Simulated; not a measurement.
# Current across vacuum gaps: Rh(100) / 4.75 Å vacuum / Rh(100) and others, part 2 of 2

Aim: how fast does the conductance fall with the vacuum gap, starting from Rh(100) / 4.75 Å vacuum / Rh(100)?

unnamed code; plane-wave DFT, LDA, PAW files; density and current solved under bias between two reservoirs (Landauer), atoms on ideal sites; PAW set soft_1.

So far, I/V at the lowest positive bias, per cell (G₀): step 2 (the sweep at 4.75 Å) 0.164; step 3 (another cell, gap 6.5 A, plane to plane) 0.00585.

### Step 4. Gap of 3.25 Å, plane to plane

The gap changes to 3.25 Å.

The cell differs from the one that the last finished run ended in (c 66.137 → 62.887 Å).

input.yaml reads:

```yaml
crystal:
  lattice:
    - [2.6891977995, 0.0, 0.0]
    - [0.0, 2.6891977995, 0.0]
    - [0.0, 0.0, 62.8872]
  atoms:
    - { symbol: Rh, position: [0.0, 0.0, 0.1113104097] }
    - { symbol: Rh, position: [0.5, 0.5, 0.1415478826] }
    - { symbol: Rh, position: [0.0, 0.0, 0.1717853554] }
    - { symbol: Rh, position: [0.5, 0.5, 0.2020228282] }
    - { symbol: Rh, position: [0.0, 0.0, 0.232260301] }
    - { symbol: Rh, position: [0.5, 0.5, 0.2624977738] }
    - { symbol: Rh, position: [0.0, 0.0, 0.2927352466] }
    - { symbol: Rh, position: [0.5, 0.5, 0.3229727194] }
    - { symbol: Rh, position: [0.0, 0.0, 0.3532101922] }
    - { symbol: Rh, position: [0.5, 0.5, 0.383447665] }
    - { symbol: Rh, position: [0.0, 0.0, 0.4136851378] }
    - { symbol: Rh, position: [0.5, 0.5, 0.4439226106] }
    - { symbol: Rh, position: [0.0, 0.0, 0.4741600835] }
    - { symbol: Rh, position: [0.0, 0.0, 0.5258399165] }
    - { symbol: Rh, position: [0.5, 0.5, 0.5560773894] }
    - { symbol: Rh, position: [0.0, 0.0, 0.5863148622] }
    - { symbol: Rh, position: [0.5, 0.5, 0.616552335] }
    - { symbol: Rh, position: [0.0, 0.0, 0.6467898078] }
    - { symbol: Rh, position: [0.5, 0.5, 0.6770272806] }
    - { symbol: Rh, position: [0.0, 0.0, 0.7072647534] }
    - { symbol: Rh, position: [0.5, 0.5, 0.7375022262] }
    - { symbol: Rh, position: [0.0, 0.0, 0.767739699] }
    - { symbol: Rh, position: [0.5, 0.5, 0.7979771718] }
    - { symbol: Rh, position: [0.0, 0.0, 0.8282146446] }
    - { symbol: Rh, position: [0.5, 0.5, 0.8584521174] }
    - { symbol: Rh, position: [0.0, 0.0, 0.8886895903] }
kpoints:
  mp_grid: { grid: [7, 7, 1] }
hamiltonian:
  xc: lda
  pseudopotentials: { kind: paw, paw: { folder: soft_1 }, xc_functional: pbe }
scf:
  occupations: { method: fermi_dirac, width: 0.1 }
  max_iter: 80
output:
  current_voltage:
    leads: [[5, 7], [18, 20]]
    bias: [0.6]
    kmesh: [16, 16]
    de: 0.036
    electrode_ends: [12, 13]
  write_potential: true
  write_density: true
  volumetric_format: npy
```

Started as:

```console
dft run input.yaml --threads 4 --pin off --max-ram 15360MiB --backend cpu --events-out ev --progress --plain --runs-dir out
```

Numbers of over 12 decimals in the logs are rounded to 6 here.

What it wrote:

```text
[...]
Crystal: 26 atoms, lattice volume = 454.787 Å³
Basis set: ecut = 420 eV, 9007 PW (Γ)
Bands: 266, of which v1, the nominal top of the filled ones, is band 221 counted from 1 (220 counted from 0)
Symmetry: 16 space group operations
[...]
k-points: 10 of 49
[...]
k-point 2: bands = [... 217 lower, 15.6960, 15.6997, 15.7213, 15.7387, 15.7555, 15.7967, 15.8519, 15.8911, ... 41 higher]
  k-point 9: bands = [... 217 lower, 16.8432, 16.8460, 16.8460, 16.8484, 16.8486, 16.8523, 16.8524, 16.8717, ... 41 higher]
--- Current–voltage curve ---
[...]
electrodes : end at 29.82 and 33.07 Å
  density    : 276 bands, filled at a thermal energy of 1.000e-1 eV; current at 300 K
[...]
At 0 V the conductance is 6.9865e-5 S, 9.6609e14 S/m².
[key lines of the parts left out:]
SCF converged after 11 iterations
Free energy (F): -163241.616486 eV
Fermi energy:    16.182736 eV
```

The job ended after 8.7 min (4 threads of Arm Neoverse V1, shared host; peak memory 3.7 GiB; 29 min of CPU time).

This step gave:

| Item | Value |
| --- | --- |
| free energy | -163241.6165 eV |
| energy at zero smearing | -163241.0675 eV |
| Fermi energy | 16.18 eV |
| conductance at 0 V | 9.66e14 S/m² |
| conductance at 0 V per cell | 0.9017 G₀ |
| current at 0.6 V | 3.17e-5 A |
| voltage drop at 0.6 V | 0.4077 V |
| I/V at the lowest positive bias, per cell | 0.6825 G₀ |

Cell area 7.232 Å². Current through one cell, I against bias:

| bias (V) | current through one cell, I (μA) |
| --- | --- |
| 0.000 | 0 |
| 0.600 | 31.7 |

I/V at 0.6 V is 0.6825 G0 per cell, against 0.005850 at 6.5 Å. The conductance at 0 V is 1.3 times that: the 0 V transmission averaged over ±0.3 eV is 0.85; the step from there to 0.68 is the change of the transmission under bias.

By hand for the two widest gaps: β = ln(0.164/0.00585) / (6.5 − 4.75) Å = 1.91 Å⁻¹, and ħ²β²/8m = 0.9525 eV Å² × β² = 3.46 eV.

### Step 5. The ladder

Times are for 4 threads of Arm Neoverse V1, shared host. Results by setting:

| no. | gap (A, plane to plane) | I/V at the lowest positive bias, per cell (G₀) | current at 0.6 V (A) | time | memory (GiB) |
| --- | --- | --- | --- | --- | --- |
| 1 | 3.25 | 0.6825 | 3.17e-5 | 8.7 min | 3.7 |
| 2 | 4.75 | 0.1645 | 7.65e-6 | 9.5 min | 4.1 |
| 3 | 6.5 | 0.005850 | 2.72e-7 | 9.1 min | 3.7 |

The runs together. Transmission per spin at 0 V, zone mean against energy, zero at the Fermi level:

| energy (eV) | 3.25 | 4.75 | 6.5 |
| --- | --- | --- | --- |
| -0.288 | 0.656 | 0.207 | 0.00669 |
| -0.252 | 0.702 | 0.250 | 0.00715 |
| -0.216 | 0.768 | 0.224 | 0.00573 |
| -0.180 | 0.804 | 0.215 | 0.00577 |
| -0.144 | 0.789 | 0.212 | 0.00765 |
| -0.108 | 0.838 | 0.219 | 0.0116 |
| -0.072 | 0.843 | 0.212 | 0.00974 |
| -0.036 | 0.852 | 0.207 | 0.00554 |
| 0.000 | 0.920 | 0.173 | 0.00541 |
| 0.036 | 0.921 | 0.173 | 0.00609 |
| 0.072 | 0.916 | 0.182 | 0.00733 |
| 0.108 | 0.901 | 0.187 | 0.00622 |
| 0.144 | 0.882 | 0.214 | 0.00626 |
| 0.180 | 0.858 | 0.189 | 0.00581 |
| 0.216 | 0.927 | 0.189 | 0.00549 |
| 0.252 | 0.941 | 0.180 | 0.00520 |
| 0.288 | 0.950 | 0.164 | 0.00496 |

### Step 6. Results

| Quantity | Value |
| --- | --- |
| I/V at 0.6 V, gap 3.25 Å | 0.6825 G0 per cell |
| I/V at 0.6 V, gap 4.75 Å | 0.1645 G0 per cell |
| I/V at 0.6 V, gap 6.5 Å | 0.005850 G0 per cell |
| decay constant β over all gaps | 1.48 Å⁻¹ |
| decay constant β between the two widest gaps | 1.91 Å⁻¹ |
| apparent barrier ħ²β²/8m from the widest gaps | 3.46 eV |

In words: Between the two widest gaps the current (at 0.6 V) falls by a factor of 6.7 per ångström (β = 1.9 Å⁻¹), an apparent barrier of 3.5 eV. The gaps are counted from plane to plane of nuclei. Over all gaps β is 1.5 Å⁻¹, lower, since the current saturates towards contact (0.68 G0 per cell at 3.25 Å). An apparent barrier under the work function is expected while the two surface potentials overlap. The conductance at 0 V is 1.3 times I/V at 3.25 Å. At 3.25 Å the 0 V transmission averaged over ±0.3 eV is 0.85; the step from there to 0.68 is the change of the transmission under bias. The decay is taken from the current. At 0.6 V the share of the bias that falls between the cuts in the two leads rises from 68 % at 3.25 Å to 99.6 % at 6.5 Å. On every other k-point the current at 4.75 Å differs by up to 2.9 % (at 0.6 V), a sign, though no proof, that the mesh serves.

[Logs are printed without paths, hosts, clocks, repeated set-up lines and the standing remarks that a program may print on its own settings, such as how far it seeks lower states.]

[Hosts, paths, dates, database ids (printed as entryN), source tags and the programs' standing remarks are cut or masked in the printed files.]
